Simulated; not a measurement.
# 1T-ZrSSe monolayer in a perpendicular field, part 2 of 4

Wanted: the out-of-plane response of the 1T-ZrSSe monolayer. A positive field points along +c.

Plane-wave DFT, r2SCAN-D4, built-in PAW (set soft_1); PAW set soft_1 (the session's first sound run).

So far. Step 2 (Relaxing the slab): The lattice constant a goes from 3.740 to 3.742 Å.

### 3. Atoms held, field 0

A sawtooth potential applies the field, turning back in the middle of the vacuum. With the dipole correction the typed value is the field outside the slab. The induced dipole is small, so the SCF threshold is tight.

The cell differs from the one that the last finished run ended in (c 37.602 → 20.997 Å).

Contents of input.yaml:

```yaml
crystal:
  lattice:
    - [3.7420864706, 0.0, 0.0]
    - [-1.8710432353, 3.2407419467, 0.0]
    - [0.0, 0.0, 20.9966444849]
  atoms:
    - { symbol: Se, position: [0.6666666667, 0.3333333333, 0.4286399194] }
    - { symbol: Zr, position: [0.0, 0.0, 0.5055519702] }
    - { symbol: S, position: [0.3333333333, 0.6666666667, 0.5713600806] }
kpoints:
  mp_grid: { grid: [12, 12, 1] }
  band_path:
    path: [[0, 0, 0], [0.5, 0, 0], [0.33333333, 0.33333333, 0], [0, 0, 0]]
    npoints: 16
hamiltonian:
  xc: r2scan
  dispersion: d4
  pseudopotentials: { kind: paw, paw: { folder: soft_1 } }
scf:
  occupations: { method: fermi_dirac, width: 0.02585 }
  convergence: { dr2_threshold: 1.0e-10 }
efield:
  axis: 3
  dipole_correction: true
  ramp_position: 0.97
  ramp_width: 0.06
  amplitude: 0
output:
  dos: { projected: true, e_range: [-6, 5] }
  bader: true
  write_potential: true
  write_density: true
  volumetric_format: npy
  elf: true
```

Command:

```bash
dft run input.yaml --threads 4 --pin off --max-ram 6144MiB --backend cpu --events-out ev --progress --plain --runs-dir out
```

Numbers of over 12 decimals in the logs are rounded to 6 here.

The log of the run:

```text
[...]
Crystal: 3 atoms, lattice volume = 254.629 Å³
Basis set: ecut = 500 eV, 6461 PW (Γ), exchange–correlation on 120×120×640 points (64 copies of the dense FFT grid, shifted against one another)
Bands: 21, of which v1, the nominal top of the filled ones, is band 17 counted from 1 (16 counted from 0)
Symmetry: 6 space group operations
[...]
k-points: 19 of 144 (time reversal used)
[...]
SCF iter   1: F=—  HF=-10584.718485 eV  |F-HF|=—  |Δ(HF+E_count)|=         —  Δρ=2.59e-2  dr2=2.81e0  dr2_τ=9.39e-2  ethr=3.10e-3  p=-0.000 e·Å  D=-1.15e-7 V/Å  ΔV_dip=0.00 eV  dr2_dipole=2.38e-3  V_vac-E_F(+/−)=6.78/6.78 eV  ⟨swp⟩=10.2  Hψ=2425  notcnv=0
efield: sawtooth ramp at fractional position 0.9700 (set: `efield.ramp_position`, or a place that a band, a saddle search or an elastic batch's reference lends), width 0.0600; the density the first Hamiltonian is built on has a dipole p = -0.000 e·Å; the dipole correction subtracts the counter field D = -1.15e-7 V/Å, which shifts the + side's vacuum level by +0.00 eV against the − side's; the planar-averaged density in the ramp window peaks in size at 1.5e-6 e/Å³
[...]
SCF iter   2: F=—  HF=-10584.196179 eV  |F-HF|=—  |Δ(HF+E_count)|=   5.22e-1  Δρ=1.07e-2  dr2=4.47e-1  dr2_τ=8.57e-2  ethr=3.10e-3  p=0.020 e·Å  D=1.41e-2 V/Å  ΔV_dip=-0.30 eV  dr2_dipole=6.76e-3  V_vac-E_F(+/−)=6.33/6.62 eV  ⟨swp⟩=3.8  Hψ=943  notcnv=0
[...]
SCF iter  13: F=-10584.205695 eV  HF=-10584.205695 eV  |F-HF|=7.28e-12  |Δ(HF+E_count)|=  8.19e-11  Δρ=5.21e-8  dr2=1.86e-11  dr2_τ=7.35e-13  ethr=1.00e-12  p=0.005 e·Å  D=3.76e-3 V/Å  ΔV_dip=-0.08 eV  dr2_dipole=2.22e-12  V_vac-E_F(+/−)=5.65/5.73 eV  ⟨swp⟩=3.5  Hψ=1023  notcnv=0
SCF 1 converged in 13 iterations: F = -10584.205695 eV  dr2 = 1.86e-11
[...]
NSCF: frozen V_eff on 49 k-points
efield: sawtooth ramp at fractional position 0.9700 (kept from the solve that this one continues, or follows in the run), width 0.0600; the density the first Hamiltonian is built on has a dipole p = 0.005 e·Å; the dipole correction subtracts the counter field D = 3.76e-3 V/Å, which shifts the + side's vacuum level by -0.08 eV against the − side's; the planar-averaged density in the ramp window peaks in size at 1.5e-6 e/Å³
[...]
SCF converged after 13 iterations
Free energy (F): -10584.205695 eV
[...]
Internal energy: -10584.205695 eV  (E = F + TS)
E sigma→0 (E₀):  -10584.205695 eV
Fermi energy:    -1.748157 eV
Dipole field:    D = 0.003764 V/Å  (p = 0.005297 e·Å, saw-weighted, corrected)
Work function:   Φ+ = 5.6462 eV   Φ− = 5.7252 eV
Levels:          The Fermi level and band energies are counted from a zero that moves with the ramp; work functions are not
[...]
--- Band table (eV; the first three rows and the last of 19) ---
  k-point 0: bands = [... 13 lower, -5.2534, -3.3591, -2.2917, -2.2917, -0.6948, -0.6948, 0.2290, 2.8572]
  k-point 1: bands = [... 13 lower, -5.2178, -3.2236, -2.7710, -2.5077, -0.6137, -0.4362, 0.3432, 2.4841]
  k-point 2: bands = [... 13 lower, -5.1315, -3.8023, -2.9300, -2.8890, -0.6643, 0.0508, 0.5995, 2.0784]
  k-point 18: bands = [... 13 lower, -5.6259, -4.4779, -4.2651, -4.1784, 0.0480, 0.6055, 0.9010, 2.6566]
--- Bader charges: 3 sites ---
  site symbol  charge [e]  shift [e]
     0     Se     -0.9980     0.0001
     1     Zr      2.1199     0.0002
     2      S     -1.1219     0.0001
  estimated error of the sums over rays = 6.2e-4 e
```

Elapsed: 21 s, on 4 threads of Arm Neoverse V1, shared host; peak memory 1 GiB.

Numbers from this step:

```yaml
gap_on_the_k_mesh: 1.105 eV
dipole_along_the_normal: 0.005297 e·Å
gap_along_the_path: 1.105 eV
smallest_direct_gap_along_the_path: 1.597 eV
step_between_the_vacuum_levels: -0.07904 eV
ionisation_energy_upper_face: 6.190 eV
electron_affinity_upper_face: 5.085 eV
ionisation_energy_lower_face: 6.269 eV
gap_the_smaller_of_path_and_mesh: 1.105 eV
```

Running mean over a fixed 2.8 Å (it still follows the layers) of the planar mean; the ramp of the sawtooth is left out. The electron's electrostatic potential energy less the Fermi level by z:

| z (Å) | electron's electrostatic potential energy less the Fermi level (eV) |
| --- | --- |
| 3.0 | 5.73 |
| 3.5 | 5.73 |
| 4.0 | 5.73 |
| 4.5 | 5.72 |
| 5.0 | 5.72 |
| 5.5 | 5.72 |
| 6.0 | 5.69 |
| 6.5 | 5.56 |
| 7.0 | 4.96 |
| 7.5 | 3.80 |
| 8.0 | 2.44 |
| 8.5 | 0.600 |
| 9.0 | -2.01 |
| 9.5 | -4.99 |
| 10.0 | -6.81 |
| 10.5 | -7.88 |
| 11.0 | -8.24 |
| 11.5 | -7.06 |
| 12.0 | -4.20 |
| 12.5 | -1.14 |
| 13.0 | 1.30 |
| 13.5 | 3.47 |
| 14.0 | 5.02 |
| 14.5 | 5.52 |
| 15.0 | 5.62 |
| 15.5 | 5.64 |
| 16.0 | 5.65 |
| 16.5 | 5.65 |
| 17.0 | 5.65 |
| 17.5 | 5.65 |
| 18.0 | 5.65 |

The density of states has structure finer than the step of the table below, so its rows give means over 0.2 eV, whole bins alone (the curve runs from -6 to 2.55 eV). Peaks (eV: height): -4.46: 5.85, -3.93: 9.59, -3.82: 11.1, -3.38: 10.2, -3.27: 7.94, -3.02: 9.42, -1.15: 8.12.

The density of states by energy, zero at the Fermi level of the run, which the smearing sets inside the gap; means over each step:

energy (eV), density of states (states/eV a cell) and a bar:
```
     -5.2        0.0 
     -5.0        0.8 ####
     -4.8        1.3 ######
     -4.6        2.0 #########
     -4.4        3.3 ###############
     -4.2        2.7 ############
     -4.0        3.7 #################
     -3.8        5.6 ##########################
     -3.6        0.8 ####
     -3.4        6.5 ##############################
     -3.2        2.6 ############
     -3.0        4.7 ######################
     -2.8        2.9 #############
     -2.6        2.0 #########
     -2.4        1.4 ######
     -2.2        1.9 #########
     -2.0        3.5 ################
     -1.8        3.5 ################
     -1.6        3.4 ################
     -1.4        2.0 #########
     -1.2        3.0 ##############
     -1.0        0.7 ###
     -0.8        0.4 ##
     -0.6        0.1 #
     -0.4        0.0 
     -0.2        0.0 
      0.0        0.0 
      0.2        0.0 
      0.4        0.0 
      0.6        0.5 ###
      0.8        1.5 #######
      1.0        1.9 #########
      1.2        3.2 ###############
      1.4        2.3 ##########
      1.6        1.5 #######
      1.8        1.5 #######
      2.0        1.4 ######
      2.2        2.5 ###########
      2.4        3.1 ###############
```

Projected DOS per atom over height of the atomic layer and energy from the Fermi level. Layers: Se Zr S from below.

Values in states/eV, 22 rows by 3 columns, each cell a mean:
```
0.37 2.44 0.27
0.19 1.05 0.15
0.15 1.26 0.11
0.24 2.21 0.23
0.12 1.08 0.17
0.00 0.05 0.01
0.00 0.00 0.00
0.00 0.00 0.00
0.18 0.04 0.09
1.12 0.16 0.61
1.67 0.30 0.86
2.10 0.40 0.98
0.93 0.27 0.40
1.15 0.53 0.83
1.11 1.00 1.77
0.72 1.29 1.95
1.74 1.17 2.09
0.53 0.75 1.27
0.39 0.60 0.94
0.15 0.21 0.26
0.00 0.00 0.00
0.00 0.00 0.00
```
Columns: height of the atomic layer (Å) from 9 to 12.0 (not evenly spaced); rows upwards: energy from the Fermi level (eV) from -5.96 to 2.5.

Electronic bands along the path, in eV, zero at the Fermi level of the run, which the smearing sets inside the gap:

| point | band 14 | band 15 | band 16 | band 17 | band 18 | band 19 | band 20 | band 21 |
| --- | --- | --- | --- | --- | --- | --- | --- | --- |
| Γ | -3.51 | -1.61 | -0.54 | -0.54 | 1.05 | 1.05 | 1.98 | 4.61 |
| halfway | -3.30 | -2.95 | -1.44 | -1.23 | 0.91 | 2.22 | 2.58 | 3.92 |
| M | -3.31 | -3.06 | -1.97 | -1.60 | 0.56 | 2.67 | 2.98 | 4.87 |
| halfway | -3.20 | -2.90 | -2.49 | -2.03 | 1.24 | 2.58 | 2.76 | 4.33 |
| K | -3.88 | -2.73 | -2.52 | -2.43 | 1.80 | 2.35 | 2.65 | 4.40 |
| halfway | -3.50 | -2.83 | -2.07 | -1.26 | 1.43 | 1.83 | 2.85 | 3.88 |
| Γ | -3.51 | -1.61 | -0.54 | -0.54 | 1.05 | 1.05 | 1.98 | 4.61 |

The electronic bands as a text plot (rows in eV, shown from -5.1 to 3.8 only):

```
    3.6 |       +
    3.2 |
    2.9 |            ++++++++++++++++++     +++++++++++
    2.5 |       ++++++++++++++++++++++++++++           +++
    2.1 |+++++++ +++                        +++++++       +++++++
    1.8 |      ++                     ++++++++++   ++++++
    1.4 |  ++++                    +++          +++++++++++++++
    1.0 |+++++++++++             ++                          ++++
    0.7 |           +++++++++++++
    0.3 |
   -0.1 |
   -0.5 |**                                                    **
   -0.8 |  ****                                             ****
   -1.2 |   *********                               *********
   -1.6 |******    ************                 ****   **********
   -1.9 |      *        *************        ***    ***  *
   -2.3 |       *                 ** ********    ***   **
   -2.7 |        **                 *************   ***
   -3.0 |          *****************            ****
   -3.4 |************************   ***      ********************
   -3.8 |   *************************  ******  ********  ******
   -4.2 |      ******                **********  ***********
   -4.5 |******      ****            **     *****           *****
   -4.9 |                ************
         Γ                   M           K                      Γ
```

Valence density in the ca plane at fractional y = 0.000, with atoms of Zr within 0.2 Å of it. It is the smooth field of the valence electrons, not physical close to the nuclei.

Ten steps, logarithmic in the rise over the least value, from '0' (0.0 e/Å³) to '9' (4.1 e/Å³), each cell a mean:
```
00000000000000112479998521100000000000000000
00000000000001123357886432100000000000000000
00000000000001234445554433210000000000000000
00000000000012344443334444310000000000000000
00000000000012345443334454320000000000000000
00000000000012345443334444310000000000000000
00000000000012344444444443210000000000000000
00000000000001233356775432110000000000000000
00000000000000122369997421100000000000000000
00000000000000112479998521000000000000000000
```
Columns run along c (16.0 Å, from fractional 0.16 to 0.92 of the cell), rows up along a (3.7 Å). Atoms in or near the plane, at fractional coordinates: Zr at (0.51, 0.00).

ELF in the ca plane at fractional y = 0.000, with atoms of Zr within 0.2 Å of it. It is the smooth field of the valence electrons, not physical close to the nuclei.

Ten even steps from '0' (0.00) to '9' (0.79), each cell a mean:
```
00000000000000000001018868820000000000000000
00000000000000000123324898512210000000000000
00000000000000012467752232257753100000000000
00000000000000125789985212699985310000000000
00000000000000136899997424899986410000000000
00000000000000136899997324799986310000000000
00000000000000014678873112478864200000000000
00000000000000001245533575324431000000000000
00000000000000000012117989711100000000000000
00000000000000000000018727920000000000000000
```
Columns run along c (16.0 Å, from fractional 0.09 to 0.85 of the cell), rows up along a (3.7 Å). Atoms in or near the plane, at fractional coordinates: Zr at (0.51, 0.00).

Electrostatic potential energy in the ca plane at fractional y = 0.000, with atoms of Zr within 0.2 Å of it. With pseudopotentials it is smooth inside the atoms' cores, unlike the true potential.

Ten even steps from '0' (-40 eV) to '9' (4 eV), each cell a mean:
```
99999999999999998610000589999999999999999999
99999999999999998751003789999999999999999999
99999999999999998876557889999999999999999999
99999999999999988888888889999999999999999999
99999999999999888889888888999999999999999999
99999999999999988888888888999999999999999999
99999999999999998887778889999999999999999999
99999999999999999863125789999999999999999999
99999999999999998730001689999999999999999999
99999999999999998610000489999999999999999999
```
Columns run along c (16.0 Å, from fractional 0.16 to 0.92 of the cell; values clipped at the 3rd and 97th percentile), rows up along a (3.7 Å). Atoms in or near the plane, at fractional coordinates: Zr at (0.51, 0.00).

The gap is 1.10 eV, with the valence edge 6.19 eV and the conduction edge 5.08 eV under the upper vacuum level.

### 4. Single point, field 0.03 V/Å

Changes to input.yaml since step 3:

```diff
@@ -26,6 +26,4 @@
   ramp_width: 0.06
-  amplitude: 0
+  amplitude: 0.03
 output:
-  dos: { projected: true, e_range: [-6, 5] }
-  bader: true
   write_potential: true
@@ -33,2 +31 @@
   volumetric_format: npy
-  elf: true
```

The log of the run:

```text
[...]
Crystal: 3 atoms, lattice volume = 254.629 Å³
Basis set: ecut = 500 eV, 6461 PW (Γ), exchange–correlation on 120×120×640 points (64 copies of the dense FFT grid, shifted against one another)
Bands: 21, of which v1, the nominal top of the filled ones, is band 17 counted from 1 (16 counted from 0)
Symmetry: 6 space group operations
[...]
--- Band table (eV; the first three rows and the last of 19) ---
  k-point 0: bands = [... 13 lower, -5.2537, -3.3618, -2.2938, -2.2938, -0.6960, -0.6960, 0.2282, 2.8559]
  k-point 1: bands = [... 13 lower, -5.2181, -3.2260, -2.7734, -2.5098, -0.6149, -0.4374, 0.3424, 2.4831]
  k-point 2: bands = [... 13 lower, -5.1316, -3.8045, -2.9328, -2.8913, -0.6654, 0.0494, 0.5983, 2.0779]
  k-point 18: bands = [... 13 lower, -5.6293, -4.4754, -4.2705, -4.1806, 0.0471, 0.6034, 0.8997, 2.6536]
[key lines of the parts left out:]
SCF converged after 13 iterations
Free energy (F): -10584.206000 eV
Fermi energy:    -1.749556 eV
Dipole field:    D = 0.010715 V/Å  (p = 0.015077 e·Å, saw-weighted, corrected)
```

Wall time 14 s (4 threads); peak memory 1 GiB; 55 s of CPU time.

The dipole is 0.0151 e·Å, 0.00978 e·Å from its value without field, and the gap 1.107 eV.

### 5. Atoms held, field -0.03 V/Å

Changes to input.yaml since step 4:

```diff
@@ -26,3 +26,3 @@
   ramp_width: 0.06
-  amplitude: 0.03
+  amplitude: -0.03
 output:
```

The log of the run:

```text
[...]
Crystal: 3 atoms, lattice volume = 254.629 Å³
Basis set: ecut = 500 eV, 6461 PW (Γ), exchange–correlation on 120×120×640 points (64 copies of the dense FFT grid, shifted against one another)
Bands: 21, of which v1, the nominal top of the filled ones, is band 17 counted from 1 (16 counted from 0)
Symmetry: 6 space group operations
[...]
--- Band table (eV; the first three rows and the last of 19) ---
  k-point 0: bands = [... 13 lower, -5.2532, -3.3565, -2.2896, -2.2896, -0.6937, -0.6937, 0.2298, 2.8584]
  k-point 1: bands = [... 13 lower, -5.2176, -3.2212, -2.7687, -2.5056, -0.6125, -0.4349, 0.3439, 2.4849]
  k-point 2: bands = [... 13 lower, -5.1314, -3.8002, -2.9273, -2.8868, -0.6632, 0.0521, 0.6007, 2.0788]
  k-point 18: bands = [... 13 lower, -5.6226, -4.4804, -4.2598, -4.1763, 0.0488, 0.6076, 0.9023, 2.6596]
[key lines of the parts left out:]
SCF converged after 12 iterations
Free energy (F): -10584.205683 eV
Fermi energy:    -1.746827 eV
Dipole field:    D = -0.003188 V/Å  (p = -0.004486 e·Å, saw-weighted, corrected)
```

Wall time 14 s (4 threads); peak memory 1 GiB.

The dipole is -0.00449 e·Å, -0.00978 e·Å from its value without field, and the gap 1.103 eV.

### 6. Single point, field 0.15 V/Å

Changes to input.yaml since step 5:

```diff
@@ -24,5 +24,5 @@
   dipole_correction: true
-  ramp_position: 0.97
-  ramp_width: 0.06
-  amplitude: -0.03
+  ramp_position: 0.9405
+  ramp_width: 0.1119
+  amplitude: 0.15
 output:
```

The log of the run:

```text
[...]
Crystal: 3 atoms, lattice volume = 254.629 Å³
Basis set: ecut = 500 eV, 6461 PW (Γ), exchange–correlation on 120×120×640 points (64 copies of the dense FFT grid, shifted against one another)
Bands: 21, of which v1, the nominal top of the filled ones, is band 17 counted from 1 (16 counted from 0)
Symmetry: 6 space group operations
[...]
--- Band table (eV; the first three rows and the last of 19) ---
  k-point 0: bands = [... 13 lower, -5.2474, -3.3650, -2.2949, -2.2949, -0.6931, -0.6931, 0.2323, 2.8586]
  k-point 1: bands = [... 13 lower, -5.2116, -3.2282, -2.7753, -2.5108, -0.6123, -0.4349, 0.3466, 2.4858]
  k-point 2: bands = [... 13 lower, -5.1245, -3.8056, -2.9361, -2.8927, -0.6624, 0.0516, 0.6008, 2.0824]
  k-point 18: bands = [... 13 lower, -5.6351, -4.4579, -4.2845, -4.1816, 0.0511, 0.6026, 0.9022, 2.6489]
[key lines of the parts left out:]
SCF converged after 13 iterations
Free energy (F): -10584.210157 eV
Fermi energy:    -1.747478 eV
Dipole field:    D = 0.038526 V/Å  (p = 0.054213 e·Å, saw-weighted, corrected)
```

It took 14 s on 4 threads; peak memory 1 GiB; 55 s of CPU time.

The dipole is 0.0542 e·Å, 0.0489 e·Å from its value without field, and the gap 1.113 eV.

### 7. Single point, field 0.25 V/Å

Changes to input.yaml since step 6:

```diff
@@ -26,3 +26,3 @@
   ramp_width: 0.1119
-  amplitude: 0.15
+  amplitude: 0.25
 output:
```

The log of the run:

```text
[...]
Crystal: 3 atoms, lattice volume = 254.629 Å³
Basis set: ecut = 500 eV, 6461 PW (Γ), exchange–correlation on 120×120×640 points (64 copies of the dense FFT grid, shifted against one another)
Bands: 21, of which v1, the nominal top of the filled ones, is band 17 counted from 1 (16 counted from 0)
Symmetry: 6 space group operations
[...]
--- Band table (eV; the first three rows and the last of 19) ---
  k-point 0: bands = [... 13 lower, -5.2442, -3.3698, -2.2978, -2.2978, -0.6927, -0.6927, 0.2335, 2.8587]
  k-point 1: bands = [... 13 lower, -5.2082, -3.2321, -2.7789, -2.5137, -0.6121, -0.4347, 0.3478, 2.4845]
  k-point 2: bands = [... 13 lower, -5.1207, -3.8085, -2.9410, -2.8959, -0.6619, 0.0515, 0.6004, 2.0829]
  k-point 18: bands = [... 13 lower, -5.6421, -4.4452, -4.2982, -4.1842, 0.0525, 0.5999, 0.9022, 2.6430]
[key lines of the parts left out:]
SCF converged after 12 iterations
Free energy (F): -10584.217209 eV
Fermi energy:    -1.747734 eV
Dipole field:    D = 0.061708 V/Å  (p = 0.086834 e·Å, saw-weighted, corrected)
```

Run time: 14 s. Hardware: 4 threads; peak memory 1 GiB; 54 s of CPU time.

The dipole is 0.0868 e·Å, 0.0815 e·Å from its value without field, and the gap 1.118 eV.

### 8. Atoms held, field -0.25 V/Å

Changes to input.yaml since step 7:

```diff
@@ -26,4 +26,6 @@
   ramp_width: 0.1119
-  amplitude: 0.25
+  amplitude: -0.25
 output:
+  dos: { projected: true, e_range: [-6, 5] }
+  bader: true
   write_potential: true
@@ -31 +33,2 @@
   volumetric_format: npy
+  elf: true
```

The log of the run:

```text
[...]
Crystal: 3 atoms, lattice volume = 254.629 Å³
Basis set: ecut = 500 eV, 6461 PW (Γ), exchange–correlation on 120×120×640 points (64 copies of the dense FFT grid, shifted against one another)
Bands: 21, of which v1, the nominal top of the filled ones, is band 17 counted from 1 (16 counted from 0)
Symmetry: 6 space group operations
[...]
k-point 2: bands = [... 13 lower, -5.1477, -3.8011, -2.9244, -2.8872, -0.6718, 0.0451, 0.5915, 2.0618]
  k-point 18: bands = [... 13 lower, -5.6155, -4.5153, -4.2374, -4.1767, 0.0384, 0.6060, 0.8945, 2.6647]
--- Bader charges: 3 sites ---
  site symbol  charge [e]  shift [e]
     0     Se     -0.9850     0.0001
     1     Zr      2.1189     0.0002
     2      S     -1.1338     0.0001
  estimated error of the sums over rays = 6.2e-4 e
[key lines of the parts left out:]
SCF converged after 12 iterations
Free energy (F): -10584.214558 eV
Fermi energy:    -1.753568 eV
Dipole field:    D = -0.054152 V/Å  (p = -0.076201 e·Å, saw-weighted, corrected)
```

The job ended after 20 s (4 threads; peak memory 1 GiB).

The dipole is -0.0762 e·Å, -0.0815 e·Å from its value without field, and the gap 1.092 eV.

(Continued in part 3 of 4.)

[Logs are printed without paths, hosts, clocks, repeated set-up lines and the standing remarks that a program may print on its own settings, such as how far it seeks lower states.]

[Hosts, paths, dates, database ids (printed as entryN), source tags and the programs' standing remarks are cut or masked in the printed files.]

[Maps of the electrostatic potential energy from the program leave out the sawtooth potential of an applied field or a dipole correction, so their vacuum need not be flat; planar profiles and work functions include it.]

[The density of states shown here was stored with 400 of the rows of the run's finer table, so its peaks can read low, often by over a quarter, or be missed, and its means over a window can be off by a tenth or more.]
